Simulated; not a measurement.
## Simulated STM of Cr monolayer on Mo(110), started antiferromagnetic

Aim: Tersoff-Hamann images and vacuum spectra of Cr monolayer on Mo(110), started antiferromagnetic.

Method: plane-wave DFT, PBE, built-in PAW, in the first sound run; inputs show where later runs differ.

## Step 1: Starting point

The cell holds 10 atoms: 8 Mo and 2 Cr. Its edges and angles: a = 4.455 Å, b = 3.150 Å, c = 25.779 Å, α = 90.0°, β = 90.0°, γ = 90.0°. Vacuum lies along c.

## Step 2: Relaxation

The structure is relaxed first, because levels and dipoles at a surface follow the positions of the outer atoms.

File input.yaml:

```yaml
crystal:
  lattice:
    - [4.4547727215, 0.0, 0.0]
    - [0.0, 3.15, 0.0]
    - [0.0, 0.0, 25.7793735128]
  atoms:
    - { symbol: Mo, position: [0.0, 0.0, 0.3297209684] }
    - { symbol: Mo, position: [0.5, 0.5, 0.3297209684] }
    - { symbol: Mo, position: [0.0, 0.5, 0.4161228494] }
    - { symbol: Mo, position: [0.5, 0.0, 0.4161228494] }
    - { symbol: Mo, position: [0.0, 0.0, 0.5025247303] }
    - { symbol: Mo, position: [0.5, 0.5, 0.5025247303] }
    - { symbol: Mo, position: [0.0, 0.5, 0.5889266112] }
    - { symbol: Mo, position: [0.5, 0.0, 0.5889266112] }
    - { symbol: Cr, position: [0.0, 0.0, 0.6702790316], spin: 3.0 }
    - { symbol: Cr, position: [0.5, 0.5, 0.6702790316], spin: -3.0 }
magnetization:
  spin_polarized: true
kpoints:
  mp_grid: { grid: [6, 9, 1] }
hamiltonian:
  xc: pbe
scf:
  occupations: { method: fermi_dirac, width: 0.1 }
  convergence: { dr2_threshold: 1.0e-08 }
efield:
  axis: 3
  dipole_correction: true
  ramp_position: 0.97
  ramp_width: 0.06
relax:
  f_tol: 0.015
  max_steps: 90
  constraints: [{ sites: [0, 1, 2, 3] }]
output:
  write_potential: true
  write_density: true
  volumetric_format: npy
```

Command:

```bash
> dft run input.yaml --threads 4 --pin off --max-ram 12288MiB --backend cpu --events-out ev --progress --plain --runs-dir out
```

Numbers of over 12 decimals in the logs are rounded to 6 here.

The log of the run:

```text
Engine: dft, x86_64-unknown-linux-gnu
Pseudopotentials: kind: paw
Pseudopotential: Mo, paw, valence charge 14, recommended cutoff 420 eV (normal), Mo.paw
Pseudopotential: Cr, paw, valence charge 14, recommended cutoff 420 eV (normal), Cr.paw
Functional definition: PBE
  parameter kappa = 0.804
  parameter beta = 0.066725
  exchange = pbe_x(kappa = kappa, mu = beta*pi^2/3)
  correlation = pbe_c(beta = beta)
Crystal: 10 atoms, lattice volume = 361.750 Å³
Basis set: ecut = 420 eV, 7071 PW (Γ), exchange–correlation on 60×48×360 points (8 copies of the dense FFT grid, shifted against one another)
Bands: 88, of which v1, the nominal top of the filled ones, is band 70 counted from 1 (69 counted from 0)
Symmetry: 4 space group operations
k-points: 20 of 54
Non-local potential: Mo, projectors of the file, l = 0: 3, l = 1: 2, l = 2: 2, l = 3: 1
Non-local potential: Cr, projectors of the file, l = 0: 3, l = 1: 2, l = 2: 3, l = 3: 1
PAW form: soft (Blöchl's): semilocal exchange-correlation on the pseudo side does not see the compensation charge
PAW one-centre angular grid: Mo, 590 points (default); XC on 64 Gauss nodes
PAW one-centre angular grid: Cr, 590 points (default); XC on 64 Gauss nodes
Initial density: superposition of atomic densities (neutral atoms: chi_scale 0, normalization atom)
Starting moments: Σ|m| = 6 μB on 2 of 10 sites
Initial wavefunctions: pseudopotential atomic-orbital guess
Functional: x = pbe(κ = 0.804, μ = 0.219515), c = pbe(β = 0.066725)
SCF iter   1: F=—  HF=-46405.606622 eV  |F-HF|=—  |Δ(HF+E_count)|=         —  Δρ=4.07e-2 (↑4.07e-2 ↓4.07e-2)  dr2=6.03e1  dr2_m=1.56e-1  M=-0.000 μB ∫|m|=5.599 μB  β_m=0.30  ethr=3.10e-3  p=-0.000 e·Å  D=-4.83e-7 V/Å  ΔV_dip=0.00 eV  dr2_dipole=1.21e0  V_vac-E_F(+/−)=6.24/6.24 eV  ⟨swp⟩=8.6  Hψ=16468  notcnv=0
Mixer restart at iter 1: flushing history
efield: sawtooth ramp at fractional position 0.9700 (set: `efield.ramp_position`, or a place that a band, a saddle search or an elastic batch's reference lends), width 0.0600; the density the first Hamiltonian is built on has a dipole p = -0.000 e·Å; the dipole correction subtracts the counter field D = -4.83e-7 V/Å, which shifts the + side's vacuum level by +0.00 eV against the − side's; the planar-averaged density in the ramp window peaks in size at 5.8e-6 e/Å³
preconditioner: auto → LDOS  [metal: Δε(μ)=0.028 eV  Ē_g=4.492 eV  σ=0.100 eV  W_gap=0.07  n_scr=66 (ndim 8)  ℏωp=15.1 eV  f_vac=0.508  D(μ)=8.93/eV (n_scr^D=52)]
spin=Collinear: LDOS preconditioning applied to the charge; magnetization (m = ρ↑ − ρ↓) channel mixes plain (no charge-response kernel on spin).
SCF iter   2: F=—  HF=-46400.059174 eV  |F-HF|=—  |Δ(HF+E_count)|=    5.55e0  Δρ=2.14e-2 (↑2.14e-2 ↓2.14e-2)  dr2=1.93e1  dr2_m=2.99e-2  M=0.003 μB ∫|m|=5.922 μB  β_m=0.45  ethr=3.10e-3  p=-0.010 e·Å  D=-5.01e-3 V/Å  ΔV_dip=0.13 eV  dr2_dipole=5.73e-3  V_vac-E_F(+/−)=5.82/5.69 eV  ⟨swp⟩=2.7  Hψ=7424  notcnv=0
density mixer auto → msr1: a metal under ldos (density of states about μ 1.97 of a free-electron gas's, 66 screened modes)
SCF iter   3: F=—  HF=-46398.297174 eV  |F-HF|=—  |Δ(HF+E_count)|=    1.76e0  Δρ=6.48e-3 (↑6.48e-3 ↓6.46e-3)  dr2=5.14e-1  dr2_m=2.47e-2  M=0.002 μB ∫|m|=6.243 μB  β_m=0.53  ethr=3.10e-3  p=0.012 e·Å  D=5.76e-3 V/Å  ΔV_dip=-0.15 eV  dr2_dipole=7.65e-2  V_vac-E_F(+/−)=4.92/5.06 eV  ⟨swp⟩=5.2  Hψ=10439  notcnv=0
SCF iter   4: F=—  HF=-46398.350573 eV  |F-HF|=—  |Δ(HF+E_count)|=   5.34e-2  Δρ=2.91e-3 (↑2.91e-3 ↓2.91e-3)  dr2=4.78e-2  dr2_m=1.42e-2  M=0.002 μB ∫|m|=6.425 μB  β_m=0.61  ethr=3.67e-4  p=0.019 e·Å  D=9.67e-3 V/Å  ΔV_dip=-0.25 eV  dr2_dipole=9.80e-3  V_vac-E_F(+/−)=4.64/4.89 eV  ⟨swp⟩=2.9  Hψ=5393  notcnv=0
SCF iter   5: F=—  HF=-46398.378081 eV  |F-HF|=—  |Δ(HF+E_count)|=         —  Δρ=2.52e-3 (↑2.51e-3 ↓2.52e-3)  dr2=1.32e-2  dr2_m=1.97e-2  M=0.000 μB ∫|m|=6.712 μB  β_m=0.61  ethr=3.41e-5  p=0.024 e·Å  D=1.19e-2 V/Å  ΔV_dip=-0.31 eV  dr2_dipole=2.93e-3  V_vac-E_F(+/−)=4.48/4.79 eV  ⟨swp⟩=2.1  Hψ=5413  notcnv=0
SCF iter   6: F=—  HF=-46398.378363 eV  |F-HF|=—  |Δ(HF+E_count)|=   2.82e-4  Δρ=1.45e-3 (↑1.45e-3 ↓1.45e-3)  dr2=4.68e-3  dr2_m=6.56e-3  M=0.000 μB ∫|m|=6.780 μB  β_m=0.80  ethr=9.43e-6  p=0.024 e·Å  D=1.19e-2 V/Å  ΔV_dip=-0.31 eV  dr2_dipole=1.24e-3  V_vac-E_F(+/−)=4.46/4.76 eV  ⟨swp⟩=2.2  Hψ=4229  notcnv=0
SCF iter   7: F=—  HF=-46398.379251 eV  |F-HF|=—  |Δ(HF+E_count)|=         —  Δρ=2.35e-4 (↑2.35e-4 ↓2.29e-4)  dr2=4.79e-4  dr2_m=1.36e-4  M=-0.000 μB ∫|m|=6.906 μB  β_m=0.80  ethr=3.34e-6  p=0.024 e·Å  D=1.20e-2 V/Å  ΔV_dip=-0.31 eV  dr2_dipole=1.17e-5  V_vac-E_F(+/−)=4.40/4.71 eV  ⟨swp⟩=3.0  Hψ=6772  notcnv=0
SCF iter   8: F=—  HF=-46398.379212 eV  |F-HF|=—  |Δ(HF+E_count)|=   3.91e-5  Δρ=1.23e-4 (↑1.23e-4 ↓1.22e-4)  dr2=2.83e-4  dr2_m=2.76e-5  M=0.000 μB ∫|m|=6.928 μB  β_m=0.71  ethr=3.42e-7  p=0.024 e·Å  D=1.22e-2 V/Å  ΔV_dip=-0.31 eV  dr2_dipole=2.31e-5  V_vac-E_F(+/−)=4.38/4.70 eV  ⟨swp⟩=3.0  Hψ=6614  notcnv=0
SCF iter   9: F=—  HF=-46398.379162 eV  |F-HF|=—  |Δ(HF+E_count)|=   4.95e-5  Δρ=6.44e-5 (↑6.40e-5 ↓6.44e-5)  dr2=1.06e-5  dr2_m=1.29e-5  M=-0.000 μB ∫|m|=6.933 μB  β_m=0.85  ethr=2.02e-7  p=0.024 e·Å  D=1.21e-2 V/Å  ΔV_dip=-0.31 eV  dr2_dipole=6.73e-9  V_vac-E_F(+/−)=4.38/4.69 eV  ⟨swp⟩=2.4  Hψ=5420  notcnv=0
SCF iter  10: F=—  HF=-46398.379168 eV  |F-HF|=—  |Δ(HF+E_count)|=   5.31e-6  Δρ=3.10e-5 (↑3.10e-5 ↓2.89e-5)  dr2=9.20e-6  dr2_m=1.97e-6  M=0.000 μB ∫|m|=6.943 μB  β_m=0.70  ethr=7.54e-9  p=0.024 e·Å  D=1.22e-2 V/Å  ΔV_dip=-0.31 eV  dr2_dipole=8.31e-8  V_vac-E_F(+/−)=4.38/4.69 eV  ⟨swp⟩=3.0  Hψ=7017  notcnv=0
SCF iter  11: F=—  HF=-46398.379167 eV  |F-HF|=—  |Δ(HF+E_count)|=   8.75e-7  Δρ=1.05e-5 (↑1.05e-5 ↓1.03e-5)  dr2=2.71e-7  dr2_m=3.08e-7  M=0.000 μB ∫|m|=6.947 μB  β_m=0.79  ethr=6.57e-9  p=0.024 e·Å  D=1.22e-2 V/Å  ΔV_dip=-0.31 eV  dr2_dipole=1.45e-8  V_vac-E_F(+/−)=4.37/4.69 eV  ⟨swp⟩=2.3  Hψ=5758  notcnv=0
SCF iter  12: F=—  HF=-46398.379167 eV  |F-HF|=—  |Δ(HF+E_count)|=   7.37e-8  Δρ=5.29e-6 (↑5.29e-6 ↓5.10e-6)  dr2=1.22e-7  dr2_m=6.84e-8  M=0.000 μB ∫|m|=6.949 μB  β_m=0.89  ethr=1.94e-10  p=0.024 e·Å  D=1.22e-2 V/Å  ΔV_dip=-0.31 eV  dr2_dipole=1.74e-8  V_vac-E_F(+/−)=4.37/4.69 eV  ⟨swp⟩=3.2  Hψ=8458  notcnv=0
SCF iter  13: F=—  HF=-46398.379167 eV  |F-HF|=—  |Δ(HF+E_count)|=   2.17e-8  Δρ=2.22e-6 (↑2.22e-6 ↓2.08e-6)  dr2=2.73e-8  dr2_m=1.12e-8  M=0.000 μB ∫|m|=6.949 μB  β_m=0.90  ethr=8.70e-11  p=0.024 e·Å  D=1.22e-2 V/Å  ΔV_dip=-0.31 eV  dr2_dipole=3.97e-9  V_vac-E_F(+/−)=4.37/4.69 eV  ⟨swp⟩=2.8  Hψ=6732  notcnv=0
[...]
spin=Collinear: LDOS preconditioning applied to the charge; magnetization (m = ρ↑ − ρ↓) channel mixes plain (no charge-response kernel on spin).
SCF iter   2: F=—  HF=-46398.385892 eV  |F-HF|=—  |Δ(HF+E_count)|=   3.07e-5  Δρ=7.95e-5 (↑7.95e-5 ↓7.95e-5)  dr2=1.01e-4  dr2_m=1.06e-5  M=0.000 μB ∫|m|=6.818 μB  β_m=0.58  ethr=1.36e-7  p=0.026 e·Å  D=1.31e-2 V/Å  ΔV_dip=-0.34 eV  dr2_dipole=1.86e-6  V_vac-E_F(+/−)=4.34/4.68 eV  ⟨swp⟩=1.6  Hψ=4388  notcnv=0
density mixer auto → msr1: a metal under ldos (density of states about μ 1.97 of a free-electron gas's, 66 screened modes)
SCF iter   3: F=—  HF=-46398.385894 eV  |F-HF|=—  |Δ(HF+E_count)|=   1.42e-6  Δρ=1.69e-5 (↑1.69e-5 ↓1.69e-5)  dr2=3.49e-6  dr2_m=4.53e-7  M=0.000 μB ∫|m|=6.818 μB  β_m=0.58  ethr=7.22e-8  p=0.026 e·Å  D=1.31e-2 V/Å  ΔV_dip=-0.34 eV  dr2_dipole=1.26e-6  V_vac-E_F(+/−)=4.34/4.68 eV  ⟨swp⟩=2.0  Hψ=4569  notcnv=0
SCF iter   4: F=—  HF=-46398.385894 eV  |F-HF|=—  |Δ(HF+E_count)|=   1.78e-7  Δρ=4.69e-6 (↑4.69e-6 ↓4.65e-6)  dr2=1.40e-6  dr2_m=3.74e-8  M=0.000 μB ∫|m|=6.818 μB  β_m=0.59  ethr=2.49e-9  p=0.026 e·Å  D=1.31e-2 V/Å  ΔV_dip=-0.34 eV  dr2_dipole=9.45e-7  V_vac-E_F(+/−)=4.34/4.68 eV  ⟨swp⟩=2.9  Hψ=6257  notcnv=0
SCF iter   5: F=—  HF=-46398.385894 eV  |F-HF|=—  |Δ(HF+E_count)|=   1.97e-7  Δρ=4.32e-6 (↑4.32e-6 ↓4.19e-6)  dr2=2.42e-7  dr2_m=3.00e-8  M=0.000 μB ∫|m|=6.818 μB  β_m=0.54  ethr=9.99e-10  p=0.026 e·Å  D=1.31e-2 V/Å  ΔV_dip=-0.34 eV  dr2_dipole=8.41e-8  V_vac-E_F(+/−)=4.34/4.68 eV  ⟨swp⟩=2.0  Hψ=4113  notcnv=0
SCF iter   6: F=—  HF=-46398.385894 eV  |F-HF|=—  |Δ(HF+E_count)|=   9.38e-8  Δρ=8.74e-7 (↑8.74e-7 ↓8.64e-7)  dr2=1.13e-8  dr2_m=1.19e-9  M=0.000 μB ∫|m|=6.818 μB  β_m=0.71  ethr=1.73e-10  p=0.026 e·Å  D=1.31e-2 V/Å  ΔV_dip=-0.34 eV  dr2_dipole=1.85e-9  V_vac-E_F(+/−)=4.34/4.68 eV  ⟨swp⟩=2.3  Hψ=4800  notcnv=0
SCF iter   7: F=—  HF=-46398.385894 eV  |F-HF|=—  |Δ(HF+E_count)|=   1.56e-8  Δρ=4.05e-7 (↑3.71e-7 ↓4.05e-7)  dr2=3.52e-9  dr2_m=2.18e-10  M=0.000 μB ∫|m|=6.818 μB  β_m=0.65  ethr=8.10e-12  p=0.026 e·Å  D=1.31e-2 V/Å  ΔV_dip=-0.34 eV  dr2_dipole=1.21e-9  V_vac-E_F(+/−)=4.34/4.68 eV  ⟨swp⟩=3.1  Hψ=7661  notcnv=0
SCF iter   8: F=—  HF=-46398.385894 eV  |F-HF|=—  |Δ(HF+E_count)|=   1.82e-9  Δρ=8.46e-7 (↑8.46e-7 ↓7.66e-7)  dr2=6.33e-8  dr2_m=2.03e-10  M=0.000 μB ∫|m|=6.818 μB  β_m=0.56  ethr=2.51e-12  p=0.026 e·Å  D=1.31e-2 V/Å  ΔV_dip=-0.34 eV  dr2_dipole=2.85e-8  V_vac-E_F(+/−)=4.34/4.68 eV  ⟨swp⟩=2.4  Hψ=4999  notcnv=0
SCF iter   9: F=—  HF=-46398.385894 eV  |F-HF|=—  |Δ(HF+E_count)|=  8.00e-11  Δρ=4.77e-7 (↑4.51e-7 ↓4.77e-7)  dr2=2.27e-8  dr2_m=8.21e-11  M=-0.000 μB ∫|m|=6.818 μB  β_m=0.71  ethr=2.51e-12  p=0.026 e·Å  D=1.31e-2 V/Å  ΔV_dip=-0.34 eV  dr2_dipole=1.06e-8  V_vac-E_F(+/−)=4.34/4.68 eV  ⟨swp⟩=2.2  Hψ=4293  notcnv=0
SCF iter  10: F=-46398.385894 eV  HF=-46398.385894 eV  |F-HF|=1.31e-8  |Δ(HF+E_count)|=  4.00e-10  Δρ=3.47e-7 (↑3.47e-7 ↓2.77e-7)  dr2=8.91e-9  dr2_m=7.44e-11  M=0.000 μB ∫|m|=6.818 μB  ethr=2.51e-12  p=0.026 e·Å  D=1.31e-2 V/Å  ΔV_dip=-0.34 eV  dr2_dipole=4.22e-9  V_vac-E_F(+/−)=4.34/4.68 eV  ⟨swp⟩=7.0  Hψ=16804  notcnv=0
SCF 4 converged in 10 iterations: F = -46398.385894 eV  dr2 = 8.91e-9
relax step   4: F+E_penalty+E_count = -46398.38589425 eV  Δ(F+E_penalty+E_count) = -3.079e-5 eV  max|allowed force component| = 2.556e-3 eV/Å  Δτ_max = 0.0023 Å  (10 SCF iters, accepted)
NSCF: frozen V_eff on 20 k-points
the band table was solved once a step of the walk had ended and its energy, with any forces and stress, was formed, with the checks that follow a solve (15531 applications of the Hamiltonian). They found nothing against the state; the energy, forces and stress were not computed again (output.eigenvalues in the input reference)
WARN: The output density's exchange-correlation potential varies sharply where the density is thin. Do not read a vacuum level from v_tot or v_xc, or from such a field of the output density. On a cell that repeats whose density bears no net charge and no dipole along the vacuum's axis use v_es (v_loc + v_h of the components); under efield.dipole_correction with no amplitude use v_es + v_field, which holds any externa [...]
SCF converged after 10 iterations
Magnetization: 0.0000 μB (70.0000 up, 70.0000 down)
Absolute magnetization: 6.8190 μB (∫|ρ↑−ρ↓|, with the PAW one-centre terms)
Spin contamination: 2.5302 ħ² per cell (⟨S²⟩ above its minimum at these occupations)
Per-site moments (μB) at R_I (Å): [(0.053045, 1.125292), (-0.053045, 1.125292), (-0.023055, 1.125292), (0.023055, 1.125292), (0.092349, 1.125292), (-0.092349, 1.125292), (-0.297594, 1.070780), (0.297594, 1.070780), (2.570607, 1.070780), (-2.570607, 1.070780)]
Free energy (F): -46398.385894 eV
Harris-Foulkes:  -46398.385894 eV  (|F-HF|=1.31e-8)
Internal energy: -46398.046335 eV  (E = F + TS)
E sigma→0 (E₀):  -46398.216114 eV
Entropy (-TS):   -0.339560 eV (-33.956 meV/atom)
Fermi energy:    5.997288 eV
Dipole field:    D = 0.013004 V/Å  (p = 0.025997 e·Å, saw-weighted, corrected)
Work function:   Φ+ = 4.3444 eV   Φ− = 4.6796 eV
Levels:          The Fermi level and band energies are counted from a zero that moves with the ramp; work functions are not
--- Per-component energies (eV) ---
  E_band       = -2768.379481
  E_kinetic    = 4200.698881
  E_local      = -190768.497832  (includes V_loc(G=0)·N_el)
  E_nonlocal   = 1308.572994
  E_hartree    = 93152.912860
  E_xc         = -1738.707385
  E_vxc        = -2176.637278  (∫ρ·V_xc dr)
  E_paw        = -28005.437640  (= ΣΔE_a)
  E_vpaw       = -1638.267205  (= ΣTr[D̂ρ^β])
  E_aug_tail   = 0.001101  (compensation charges beyond the density's cutoff)
  E_efield     = 0.000169  (sawtooth field / dipole correction)
  E_vefield    = -0.082327  (∫n·V_field dr)
  E_ewald      = 75452.410518
  E_smearing   = -0.339560  (= −TS)
  E_closure    = 0.000000  (closes the sum)
  Σ components = -46398.385894   (vs F -46398.385894, Δ=0.00e0)
--- Forces (eV/Å), atoms counted from 1 ---
  atom   1  Mo     0.00000000     0.00000000     0.52640184
  atom   2  Mo     0.00000000     0.00000000     0.52640192
  atom   3  Mo     0.00000000    -0.00000000    -0.52643620
  atom   4  Mo     0.00000000    -0.00000000    -0.52643664
  atom   5  Mo     0.00000000    -0.00000000    -0.00145785
  atom   6  Mo     0.00000000    -0.00000000    -0.00145428
  atom   7  Mo     0.00000000     0.00000000     0.00255316
  atom   8  Mo     0.00000000     0.00000000     0.00255568
  atom   9  Cr     0.00000000    -0.00000000    -0.00104063
  atom  10  Cr     0.00000000    -0.00000000    -0.00103996
  max |Σ_I F_I| component: 4.70e-5 eV/Å
--- Band table (eV; the first three rows and the last of 40) ---
  k-point 0 ↑: bands = [... 66 lower, 5.3338, 6.0546, 6.3510, 6.3539, 6.5847, 6.7293, 6.9576, 7.0612, ... 14 higher]
  k-point 1 ↑: bands = [... 66 lower, 5.3199, 5.8332, 6.1645, 6.2658, 6.5402, 6.7889, 6.9714, 7.1247, ... 14 higher]
  k-point 2 ↑: bands = [... 66 lower, 5.2201, 5.4799, 5.9984, 6.0178, 6.0709, 6.5340, 6.6967, 6.7342, ... 14 higher]
  k-point 19 ↓: bands = [... 66 lower, 6.1015, 6.3020, 6.6325, 7.1970, 7.2877, 7.3062, 7.4169, 7.4298, ... 14 higher]
--- Relaxed structure (4 steps of the walk, 4 accepted, 0 SCFs on fresh bases) ---
  F+E_penalty+E_count = -46398.38589425 eV   max|allowed force component| = 2.556e-3 eV/Å
  atoms:
    - { symbol: Mo, position: [0.0, 0.0, 0.3297209684] }
    - { symbol: Mo, position: [0.5, 0.500000, 0.3297209684] }
    - { symbol: Mo, position: [0.0, 0.500000, 0.416123] }
    - { symbol: Mo, position: [0.5, 0.0, 0.416123] }
    - { symbol: Mo, position: [0.0, 3.1478635942363516e-19, 0.503218] }
    - { symbol: Mo, position: [0.5, 0.500000, 0.503218] }
    - { symbol: Mo, position: [0.0, 0.500000, 0.589852] }
    - { symbol: Mo, position: [0.5, 4.2035774286743556e-19, 0.589852] }
    - { symbol: Cr, position: [0.0, -1.751706647881443e-19, 0.669893] }
    - { symbol: Cr, position: [0.5, 0.500000, 0.669893] }
```

Run time: 1.7 min. Hardware: 4 threads of AMD EPYC 9R14 (Zen 4), shared host; peak memory 1.6 GiB.

Step by step:

```tsv
step	energy less that of the first step (eV)	largest force component (eV/Å)
1	0.0000	0.1543
2	-0.0026	0.1259
3	-0.0067	0.0154
4	-0.0067	0.0026
```

The run keeps the 4 symmetry operations that it works with, so distortions that break them were not tested.

The atoms that moved most (Å):

```tsv
atom	dx	dy	dz	length
Mo7	0.000	0.000	0.024	0.024
Mo8	0.000	0.000	0.024	0.024
Mo5	0.000	0.000	0.018	0.018
Mo6	0.000	0.000	0.018	0.018
Cr10	0.000	0.000	-0.010	0.010
Cr9	0.000	0.000	-0.010	0.010
```

Numbers from this step:

```
energy at zero smearing        : -46398.2161 eV
work function, upper face      : 4.344 eV
work function, lower face      : 4.680 eV
dipole along the normal        : 0.02600 e·Å
step between the vacuum levels : -0.3352 eV
```

Site moment by atom:

```tsv
atom	site moment (μB)
Mo1	0.05
Mo2	-0.05
Mo3	-0.02
Mo4	0.02
Mo5	0.09
Mo6	-0.09
Mo7	-0.30
Mo8	0.30
Cr9	2.57
Cr10	-2.57
```

The relaxation took 4 steps and lowered the energy by 0.0067 eV; the largest force on the free atoms ends at 0.0026 eV/Å.

The work function of the upper face is 4.34 eV.

(Continued in part 2 of 5.)

[Logs are printed without paths, hosts, clocks, repeated set-up lines and the standing remarks that a program may print on its own settings, such as how far it seeks lower states.]

[Hosts, paths, dates, database ids (printed as entryN), source tags and the programs' standing remarks are cut or masked in the printed files.]
